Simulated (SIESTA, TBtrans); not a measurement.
# Green-function transport: 21 atomic layers of GaSb(001), Sb-terminated, between Mo(100) leads (relaxed at zero bias, lead layers held), part 2 of 3

Which level of theory is enough for the transmission of 21 atomic layers of GaSb(001), Sb-terminated, between Mo(100) leads (relaxed at zero bias, lead layers held)? The current runs along the third cell vector; the first and last atoms are layers of the leads.

SIESTA 5.4.2 and TBtrans 5.4.2; PBE, numerical atomic orbitals (DZP), PseudoDojo norm-conserving files converted to PSML; other levels are named step by step (the session's first sound run).

So far. Step 2 (Relaxing the channel): The path lists 8 of the run's 9 geometries; the energy of the last one is missing from the table. From the first geometry to the last the energy changes by -0.742 eV. Step 3 (Bulk run of the lead): SIESTA lists orbital radii in bohr. The longest on the lead's atoms, 7.78 bohr, is 4.12 Å, so two such orbitals overlap up to 8.23 Å; the nearest atoms of layers two apart are 8.21 Å apart.

## (4) Self-consistent junction, 0 V, case PBE, DZP, periodic

This step: PBE, numerical atomic orbitals (DZP), PseudoDojo norm-conserving files converted to PSML; periodic run of the junction (SIESTA 5.4.2).

System of this step: 21 atomic layers of GaSb(001), Sb-terminated, between Mo(100) leads as built, then relaxed. The cell holds 47 atoms: 26 Mo, 11 Sb and 10 Ga. Cell: a = 4.469 Å, b = 4.469 Å, c = 53.644 Å, α = 90.0°, β = 90.0°, γ = 90.0°. Regions: left electrode layer, 8 atoms (8 Mo); scattering region, 31 atoms (10 Mo, 11 Sb and 10 Ga); right electrode layer, 8 atoms (8 Mo). The structure's axis is c.

The junction runs as a periodic cell, and its Hamiltonian is saved for the transmission.

DEV.fdf

```
SystemLabel DEV
NumberOfAtoms 47
NumberOfSpecies 3
%block ChemicalSpeciesLabel
  1 42 Mo
  2 51 Sb
  3 31 Ga
%endblock ChemicalSpeciesLabel
LatticeConstant 1.0 Ang
%block LatticeVectors
  4.468915 0.000000 0.000000
  0.000000 4.468915 0.000000
  0.000000 0.000000 53.643510
%endblock LatticeVectors
AtomicCoordinatesFormat Ang
%block AtomicCoordinatesAndAtomicSpecies
  0.000000 0.000000 0.790000 1
  2.234457 2.234457 0.790000 1
  2.234457 0.000000 2.370000 1
  0.000000 2.234457 2.370000 1
  0.000000 0.000000 3.950000 1
  2.234457 2.234457 3.950000 1
  2.234457 0.000000 5.530000 1
  0.000000 2.234457 5.530000 1
  -0.000001 -0.000001 7.107463 1
  2.234457 2.234457 7.144005 1
  2.234457 -0.000000 8.612969 1
  -0.000001 2.234457 8.593998 1
  -0.000000 -0.000000 10.373766 2
  2.234457 -0.000000 12.204627 3
  2.234457 2.234457 13.752502 2
  -0.000000 2.234457 15.327149 3
  0.000001 -0.000000 16.852857 2
  2.234458 0.000001 18.381595 3
  2.234458 2.234458 19.905001 2
  -0.000000 2.234457 21.437406 3
  -0.000000 -0.000000 22.968827 2
  2.234457 -0.000000 24.500195 3
  2.234457 2.234457 26.031897 2
  -0.000000 2.234457 27.563317 3
  -0.000001 -0.000000 29.094820 2
  2.234457 -0.000000 30.626104 3
  2.234457 2.234457 32.158573 2
  -0.000000 2.234457 33.682122 3
  -0.000000 -0.000000 35.210696 2
  2.234457 -0.000000 36.736546 3
  2.234457 2.234457 38.311262 2
  -0.000000 2.234457 39.859089 3
  -0.000000 -0.000000 41.692932 2
  2.234457 -0.000001 43.480233 1
  -0.000001 2.234457 43.461350 1
  -0.000001 -0.000001 44.963143 1
  2.234457 2.234457 44.923551 1
  2.234457 -0.000001 46.563317 1
  -0.000001 2.234457 46.570579 1
  0.000000 0.000000 48.113510 1
  2.234457 2.234457 48.113510 1
  2.234457 0.000000 49.693510 1
  0.000000 2.234457 49.693510 1
  0.000000 0.000000 51.273510 1
  2.234457 2.234457 51.273510 1
  2.234457 0.000000 52.853510 1
  0.000000 2.234457 52.853510 1
%endblock AtomicCoordinatesAndAtomicSpecies
XC.Functional GGA
XC.Authors PBE
PAO.BasisSize DZP
PAO.EnergyShift 0.01 Ry
PAO.SplitNorm 0.15
Mesh.Cutoff 300 Ry
ElectronicTemperature 300 K
Spin non-polarized
MaxSCFIterations 200
SCF.MustConverge true
SCF.DM.Tolerance 0.0001
SCF.H.Tolerance 0.001 eV
SCF.Mixer.Method Pulay
SCF.Mixer.Weight 0.05
SCF.Mixer.History 10
WriteMullikenPop 1
%block kgrid.MonkhorstPack
  6 0 0 0.0
  0 6 0 0.0
  0 0 2 0.0
%endblock kgrid.MonkhorstPack
%block TS.Elecs
  Left
  Right
%endblock TS.Elecs
%block TS.Elec.Left
  HS ELEC.TSHS
  DM-init bulk
  chemical-potential Left
  semi-inf-direction -A3
  electrode-position 1
  bulk true
  Eta 0.0001 eV
  Out-of-core true
  tbt.Out-of-core false
%endblock TS.Elec.Left
%block TS.Elec.Right
  HS ELEC.TSHS
  DM-init bulk
  chemical-potential Right
  semi-inf-direction +A3
  electrode-position end -1
  bulk true
  Eta 0.0001 eV
  Out-of-core true
  tbt.Out-of-core false
%endblock TS.Elec.Right
%block TS.ChemPots
  Left
  Right
%endblock TS.ChemPots
%block TS.ChemPot.Left
  mu V/2
  contour.eq
    begin
      C-Left
      T-Left
    end
%endblock TS.ChemPot.Left
%block TS.Contour.C-Left
  part circle
  from -80.0 eV + V/2 to -10 kT + V/2
  points 40
  method g-legendre
%endblock TS.Contour.C-Left
%block TS.Contour.T-Left
  part tail
  from prev to inf
  points 10
  method g-fermi
%endblock TS.Contour.T-Left
%block TS.ChemPot.Right
  mu -V/2
  contour.eq
    begin
      C-Right
      T-Right
    end
%endblock TS.ChemPot.Right
%block TS.Contour.C-Right
  part circle
  from -80.0 eV - V/2 to -10 kT - V/2
  points 40
  method g-legendre
%endblock TS.Contour.C-Right
%block TS.Contour.T-Right
  part tail
  from prev to inf
  points 10
  method g-fermi
%endblock TS.Contour.T-Right
TS.Elecs.Neglect.Principal true
TS.Contours.Eq.Pole 2.5 eV
%block TS.Contours.nEq
  neq
%endblock TS.Contours.nEq
%block TS.Contour.nEq.neq
  part line
  from -|V|/2 - 5 kT to |V|/2 + 5 kT
  delta 0.02 eV
  method mid-rule
%endblock TS.Contour.nEq.neq
Diag.ParallelOverK true
SaveElectrostaticPotential true
DM.UseSaveDM true
SolutionMethod diagon
TS.HS.Save true
```

The run is started by

```sh
> OMP_NUM_THREADS=1 mpirun -n 4 siesta DEV.fdf > periodic.scf0.out
```

The program printed:

```text
[set-up: chosen lines alone; mixer, timer, moment and ruler lines and repeats of a warning are left out throughout]
                           *  WELCOME TO SIESTA  *
reinit: Reading from file DEV.fdf
reinit: System Label: DEV
Semicore shell(s) with  8 electrons included in the valence for Mo
Semicore shell(s) with 10 electrons included in the valence for Sb
Semicore shell(s) with 10 electrons included in the valence for Ga
# WARNING: This information might be incomplete!
siesta: System type = bulk
initatomlists: Number of atoms, orbitals, and projectors:     47   872   846
redata: Spin configuration                          = none
redata: Mesh Cutoff                                 =   300.0000 Ry
redata: Max. number of SCF Iter                     =      200
Total number of electrons:   659.000000
siesta: k-grid: Number of k-points = 46
Attempting to read DM from file... Failed...
InitMesh: MESH = 48 x 48 x 576 = 1327104
InitMesh: Mesh cutoff (required, used) =   300.000   318.649 Ry
[...]
iscf     Eharris(eV)        E_KS(eV)     FreeEng(eV)     dDmax    Ef(eV) dHmax(eV)
   scf:    1   -96631.480315   -97382.048732   -97382.094884  1.014042 -2.365720132.821133
   scf:    2   105995.033268   -32554.766405   -32554.850939  2.632898 -5.021727**********
   scf:    3   -92965.612902   -97593.771243   -97593.806718  2.687880 -2.636334 83.946184
   scf:    4   -97683.193117   -97651.623099   -97651.677360  0.083615 -2.660762 46.104680
   scf:    5   -97683.130890   -97670.937980   -97670.995261  0.046777 -2.769209 38.137759
   scf:    6   -97674.364555   -97673.683917   -97673.742551  0.021292 -2.781978 36.157319
   scf:    7   -97695.392844   -97697.404808   -97697.444433  0.129400 -3.051866  9.443101
   scf:    8   -97691.594803   -97703.784026   -97703.829664  0.217479 -3.429060 17.080419
   scf:    9   -97714.436398   -97710.475648   -97710.516142  0.059537 -3.509447  5.122102
   scf:   10   -97681.588241   -97703.789875   -97703.829943  0.082669 -3.573760 23.798283
   scf:   11   -97713.388529   -97712.515221   -97712.556968  0.045667 -3.591867  5.118386
   scf:   12   -97712.421636   -97712.599880   -97712.641696  0.013822 -3.586238  5.815478
   scf:   13   -97712.931041   -97712.833227   -97712.875811  0.013283 -3.583882  4.263080
   scf:   14   -97713.122058   -97713.113860   -97713.157114  0.006137 -3.577542  1.147219
   scf:   15   -97713.115736   -97713.128035   -97713.171276  0.003705 -3.574111  0.820877
   scf:   16   -97713.145789   -97713.139236   -97713.182490  0.001020 -3.573447  0.381762
   scf:   17   -97713.149160   -97713.145411   -97713.188586  0.001541 -3.573003  0.176047
   scf:   18   -97713.150624   -97713.148239   -97713.191281  0.001918 -3.571953  0.137315
   scf:   19   -97713.150496   -97713.149447   -97713.192399  0.001065 -3.571414  0.107373
   scf:   20   -97713.151060   -97713.150517   -97713.193341  0.001999 -3.571637  0.125393
   scf:   21   -97713.151464   -97713.151042   -97713.193876  0.000899 -3.573083  0.072865
   scf:   22   -97713.151628   -97713.151420   -97713.194309  0.000982 -3.575851  0.029115
   scf:   23   -97713.151447   -97713.151440   -97713.194340  0.000256 -3.576153  0.011485
   scf:   24   -97713.151452   -97713.151449   -97713.194354  0.000253 -3.576261  0.011316
   scf:   25   -97713.151451   -97713.151451   -97713.194358  0.000065 -3.576355  0.006106
   scf:   26   -97713.151462   -97713.151456   -97713.194361  0.000045 -3.576325  0.004859
   scf:   27   -97713.151480   -97713.151468   -97713.194367  0.000130 -3.576180  0.002296
   scf:   28   -97713.151478   -97713.151473   -97713.194370  0.000104 -3.576069  0.001363
   scf:   29   -97713.151478   -97713.151476   -97713.194370  0.000041 -3.576005  0.001057
   scf:   30   -97713.151475   -97713.151475   -97713.194370  0.000011 -3.575999  0.001044
   scf:   31   -97713.151476   -97713.151476   -97713.194371  0.000027 -3.575975  0.001020
   scf:   32   -97713.151475   -97713.151476   -97713.194371  0.000033 -3.575962  0.000757
SCF Convergence by DM+H criterion
max |DM_out - DM_in|         :     0.0000325553
max |H_out - H_in|      (eV) :     0.0007571916
SCF cycle converged after 32 iterations
[...]
siesta: E_KS(eV) =           -97713.1515
[...]
Max    0.452197    constrained
[...]
siesta: Final energy (eV):
siesta:  Band Struct. =  -16554.590382
siesta:       Kinetic =   48620.583151
siesta:       Hartree =  261068.735996
siesta:         Edftu =       0.000000
siesta:       Eso     =       0.000000
siesta:    Ext. field =       0.000000
siesta:         Exch. =  -18529.368782
siesta:         Corr. =   -1245.649781
siesta:     Bulk bias =       0.000000
siesta:   Exch.-corr. =  -19775.018563
siesta:  Ion-electron = -571947.896102
siesta:       Ion-ion =  184320.444042
siesta:       Ekinion =       0.000000
siesta: D3 dispersion =       0.000000
siesta:         Total =  -97713.151476
siesta:         Fermi =      -3.575962
[...]
WARNING: BASIS_ENTHALPY and BASIS_HARRIS_ENTHALPY files are deprecated. They will be removed in future releases.
[...]
Job completed
Job completed
```

Elapsed: 32 min, on 4 MPI ranks of Intel Xeon Platinum 8259CL at 2.50GHz (Skylake/Cascade Lake), shared host; peak memory 2.2 GiB.

This step gave:

```
free energy  : -97713.1944 eV
Fermi energy : -3.576 eV
orbitals     : 872
lead step    : 0.07576 eV
```

This run is periodic; the leads' self-energies come in only at the next step. Counted from each run's Fermi level, the end layer's on-site energies lie 0.076 eV from those of the bulk electrode, a step that scatters a little. The largest force on an atom between the electrode layers is 0.45 eV/Å.

## (5) Transmission at zero bias, case PBE, DZP, periodic

This step: PBE, numerical atomic orbitals (DZP), PseudoDojo norm-conserving files converted to PSML; Hamiltonian of the periodic cell between leads' self-energies (TBtrans 5.4.2).

T(E) comes from the Green function of the saved Hamiltonian with both leads attached, energy by energy.

TBT.fdf

```
TS.Voltage 0 eV
TBT.HS DEV.TSHS
%block TBT.k
  6 0 0 0.0
  0 6 0 0.0
  0 0 1 0.0
%endblock TBT.k
%block TBT.Contour.line
  from -1.02 eV to 1.02 eV
  delta 0.04 eV
  method mid-rule
%endblock TBT.Contour.line
TBT.T.Bulk true
TBT.DOS.Gf true
TBT.T.Eig 3
TBT.Elecs.Eta 0.0001 eV
%include DEV.fdf
```

The run is started by

```sh
> OMP_NUM_THREADS=1 mpirun -n 4 tbtrans TBT.fdf > periodic.tbt0.out
```

The program printed:

```text
[set-up: chosen lines alone; mixer, timer, moment and ruler lines and repeats of a warning are left out throughout]
                           *  WELCOME TO TBtrans  *
reinit: Reading from file TBT.fdf
reinit: System Label: DEV
tbt: Number of transport k-points = 20
tbt: Electronic temperature (reference)             =  300.0000 K
tbt: No applied bias
tbt:           >> Electrodes <<
tbt: >> Left
tbt:   Chemical shift                               =    0.000000 eV
tbt:   Electronic temperature                       =  300.000000 K
tbt:   Electrode self-energy imaginary Eta          =  0.1000E-03 eV
tbt: >> Right
tbt:   Chemical shift                               =    0.000000 eV
tbt:   Electronic temperature                       =  300.000000 K
tbt:   Electrode self-energy imaginary Eta          =  0.1000E-03 eV
ts:              >> TBtrans contour <<
 Left principal cell is extending out with 128 elements:
    Atom 8 connects with atom 1
    Orbital 141 connects with orbital 8
    Hamiltonian value: |H(141,7608)|@R=2 =  0.431E-06 eV
    Overlap          :  S(141,7608)|@R=2 = -0.528E-11
 Right principal cell is extending out with 128 elements:
    Atom 1 connects with atom 8
    Orbital 8 connects with orbital 141
    Hamiltonian value: |H(8,11541)|@R=-2 =  0.431E-06 eV
    Overlap          :  S(8,11541)|@R=-2 = -0.528E-11
Region (31): [A]-device
  [ 9 -- 39 ]
  [ 1 -- 8 ]
  [ 9 -- 14 ]
  [ 40 -- 47 ]
  [ 33 -- 39 ]
Region (6): [TRI] device region
tbt: [memory] sum of electrode and sparse: 24.525 MB
tbt: Estimated file size of DEV.TBT.nc: 3.426 MB
[...]
Currents (ensure entire Fermi function window):
Left -> Right, V [V] / I [A]:  0.00000     V /  0.00000     A
Left -> Right, V [V] / P [W]:  0.00000     V /  0.00000     W
```

Elapsed: 2.9 min, on 4 MPI ranks; peak memory 0.31 GiB.

Numbers from this step:

* transmission at the Fermi level: 0.005226
* open channels of the lead: 3.277
* conductance: 0.007363 G₀
* conductance per area: 2.86e12 S/m²
* thermopower: 94.53 μV/K

One spin. Transmission against energy, zero at the Fermi level:

energy (eV), transmission and a bar:
```
   -1.000      0.229 ############################
   -0.920      0.035 ####
   -0.800      0.046 #####
   -0.760      0.158 ###################
   -0.720      0.107 #############
   -0.600      0.131 ################
   -0.520      0.030 ###
   -0.440      0.059 #######
   -0.320      0.020 ##
   -0.240      0.013 #
   -0.160      0.021 ##
   -0.040      0.009 #
    0.000      0.005 
    0.040      0.004 
    0.160      0.003 
    0.240      0.003 
    0.320      0.042 #####
    0.440      0.109 #############
    0.520      0.164 ####################
    0.600      0.157 ###################
    0.680      0.185 ######################
    0.720      0.161 ###################
    0.800      0.118 ##############
    0.880      0.247 ##############################
    0.920      0.184 ######################
    1.000      0.136 ################
```

At the mean Fermi level; k in fractions of b1, b2. Transmission by k:

```
     k1      k2   weight         t
-0.3333       0  0.05556   0.01931
-0.1667       0  0.05556    0.0238
      0       0  0.02778   2.93e-4
    0.5       0  0.02778   2.85e-8
-0.3333  0.1667  0.05556   2.35e-7
-0.1667  0.1667  0.05556   6.01e-4
      0  0.1667  0.05556     0.024
 0.1667  0.1667  0.05556   6.01e-4
 0.3333  0.1667  0.05556   2.35e-7
    0.5  0.1667  0.05556  1.96e-13
-0.3333  0.3333  0.05556   3.85e-5
-0.1667  0.3333  0.05556   2.16e-7
      0  0.3333  0.05556   0.02553
 0.1667  0.3333  0.05556   2.16e-7
 0.3333  0.3333  0.05556   3.85e-5
    0.5  0.3333  0.05556   9.06e-7
-0.3333     0.5  0.05556   9.82e-7
-0.1667     0.5  0.05556  2.63e-14
      0     0.5  0.02778   3.16e-8
    0.5     0.5  0.02778   6.48e-6
```

Mulliken DOS an atom, one spin over height of the atomic layer and energy from the Fermi level.

Values in states/eV, 12 rows by 16 columns, each cell a mean:
```
0.76 0.37 0.30 0.18 0.13 0.09 0.08 0.08 0.07 0.08 0.12 0.17 0.28 0.31 0.65 1.43
0.59 0.32 0.18 0.11 0.09 0.08 0.08 0.08 0.09 0.09 0.09 0.10 0.15 0.23 0.51 1.04
0.50 0.25 0.14 0.08 0.06 0.06 0.06 0.05 0.07 0.06 0.06 0.08 0.12 0.18 0.44 0.88
0.39 0.17 0.10 0.07 0.05 0.05 0.05 0.06 0.05 0.05 0.05 0.06 0.09 0.10 0.35 0.68
0.48 0.28 0.10 0.05 0.03 0.02 0.01 0.01 0.01 0.02 0.02 0.04 0.07 0.13 0.42 0.57
0.43 0.27 0.10 0.03 0.02 0.01 0.01 0.01 0.01 0.01 0.02 0.04 0.08 0.18 0.50 0.68
0.35 0.23 0.11 0.06 0.04 0.02 0.01 0.01 0.01 0.02 0.03 0.06 0.10 0.14 0.41 0.62
0.32 0.20 0.08 0.04 0.02 0.02 0.02 0.02 0.02 0.02 0.02 0.04 0.08 0.15 0.44 0.55
0.93 0.76 0.21 0.10 0.07 0.06 0.08 0.08 0.06 0.06 0.05 0.04 0.06 0.10 0.42 0.85
0.52 0.29 0.09 0.07 0.07 0.08 0.08 0.08 0.07 0.08 0.08 0.08 0.09 0.15 1.22 3.89
0.68 0.31 0.16 0.19 0.23 0.27 0.20 0.15 0.16 0.20 0.25 0.26 0.17 0.13 0.65 1.47
0.57 0.20 0.08 0.07 0.07 0.07 0.07 0.08 0.06 0.06 0.07 0.08 0.08 0.11 1.08 4.78
```
Columns: height of the atomic layer (Å) from 7.13 to 46.6 (not evenly spaced); rows upwards: energy from the Fermi level (eV) from -1 to 1.

One spin. Table of open channels of the lead by energy, zero at the Fermi level:

```
energy (eV)  open channels of the lead
     -1.000                       4.16
     -0.960                       4.16
     -0.880                       3.28
     -0.840                       3.39
     -0.800                       3.28
     -0.720                       3.05
     -0.680                       2.94
     -0.640                       2.94
     -0.560                       2.94
     -0.520                       2.94
     -0.440                       2.94
     -0.400                       3.17
     -0.360                       3.28
     -0.280                       3.39
     -0.240                       3.17
     -0.200                       3.17
     -0.120                       3.17
     -0.080                       3.05
     -0.040                       3.28
      0.000                       3.28
      0.040                       3.28
      0.080                       3.28
      0.120                       3.50
      0.200                       3.94
      0.240                       4.39
      0.280                       4.38
      0.360                       4.83
      0.400                       5.05
      0.440                       5.05
      0.520                       5.50
      0.560                       5.50
      0.640                       5.05
      0.680                       5.05
      0.720                       5.05
      0.800                       5.05
      0.840                       5.61
      0.880                       5.61
      0.960                       5.61
      1.000                       5.27
```

One spin; device region. Density of states, device against energy, zero at the Fermi level; read off at these points:

energy (eV), density of states, device (states/eV) and a bar from the least value:
```
   -1.000       29.6 ####################
   -0.960       21.6 ##############
   -0.880       28.8 ###################
   -0.840       10.0 ####
   -0.800        9.5 ####
   -0.720       23.0 ###############
   -0.680       13.4 #######
   -0.640       25.5 #################
   -0.600       42.0 ##############################
   -0.560        8.8 ###
   -0.520        6.4 #
   -0.440        7.4 ##
   -0.400        7.5 ##
   -0.360       22.5 ##############
   -0.280        4.7 
   -0.240        4.6 
   -0.200        6.0 #
   -0.120        5.8 #
   -0.080        5.9 #
   -0.040        5.6 #
    0.000        7.7 ##
    0.040        7.4 ##
    0.080        6.4 #
    0.120        6.3 #
    0.200        8.4 ###
    0.240        5.0 
    0.280        6.5 ##
    0.360        5.5 #
    0.400        6.2 #
    0.440        6.4 #
    0.520        7.3 ##
    0.560        7.3 ##
    0.640        7.8 ###
    0.680       12.6 ######
    0.720        9.2 ####
    0.800        9.8 ####
    0.840       10.4 #####
    0.880       13.3 #######
    0.960       12.8 #######
    1.000       13.5 #######
```

The eigenchannel transmission by energy, zero at the Fermi level:

```
energy (eV)  channel 1  channel 2  channel 3
     -1.000      0.195     0.0345     8.9e-6
     -0.920     0.0233     0.0118     1.2e-5
     -0.880     0.0243    0.00716     1.3e-5
     -0.800     0.0410    0.00521     2.4e-5
     -0.720     0.0824     0.0244     8.1e-5
     -0.640     0.0864     0.0164     3.7e-5
     -0.600      0.124    0.00619     4.5e-4
     -0.520     0.0219    0.00746     3.4e-4
     -0.440     0.0534    0.00557     2.3e-4
     -0.360     0.0171     0.0116     1.8e-4
     -0.320     0.0138    0.00624     1.8e-4
     -0.240     0.0122     4.1e-4     5.5e-5
     -0.160     0.0203     4.2e-4     2.0e-5
     -0.120     0.0302     6.2e-4     1.4e-5
     -0.040    0.00881     6.4e-4     1.4e-6
      0.000    0.00492     3.1e-4     5.0e-7
      0.040    0.00369     1.6e-4     2.3e-7
      0.120    0.00293     6.8e-5     1.5e-6
      0.160    0.00278     5.3e-5     7.8e-8
      0.240    0.00304     2.5e-5     5.9e-8
      0.320     0.0394    0.00284     6.0e-8
      0.360     0.0522    0.00492     6.5e-8
      0.440     0.0880     0.0206     8.1e-8
      0.520      0.117     0.0466     1.0e-7
      0.600      0.145     0.0119     2.3e-7
      0.640      0.143    0.00876     2.5e-7
      0.720      0.151    0.00983     3.4e-7
      0.800      0.101     0.0172     5.7e-7
      0.880      0.212     0.0350     1.2e-6
      0.920      0.171     0.0120     1.8e-6
      1.000      0.125     0.0104     4.6e-6
```

The conductance is 0.00736 G0. That is a thermal mean; T at the Fermi level itself gives 0.00523 G0. The largest eigenchannels at the Fermi level pass 0.0049 and 3.1e-4 (means over the transverse mesh). The thermopower is positive, since T(E) falls through the Fermi level. By hand: With G0 = 2e²/h = 77.48 µS, G = 0.00736 × 77.48 µS = 0.571 µS, a resistance of 1.75 MΩ a cell. Mott's formula S = −(π²k²T/3e) d ln T/dE has the factor 7.33 µV/K × eV at 300 K; T(−0.05 eV) = 0.01313 and T(+0.05 eV) = 0.003707 give a slope of -12.6 per eV and S ≈ 92.7 µV/K, against 94.5 from the full integral. Per area that is a resistance of 0.350 Ω µm². The largest transmission lies at k = (0.00, 0.33), 0.026.

(Continued in part 3 of 3.)

[Logs are printed without paths, hosts, clocks, repeated set-up lines and the standing remarks that a program may print on its own settings, such as how far it seeks lower states.]

[Hosts, paths, dates, database ids (printed as entryN), source tags and the programs' standing remarks are cut or masked in the printed files.]

[The hand estimate by Mott's formula is printed only where it lies within 25 % of the full integral.]
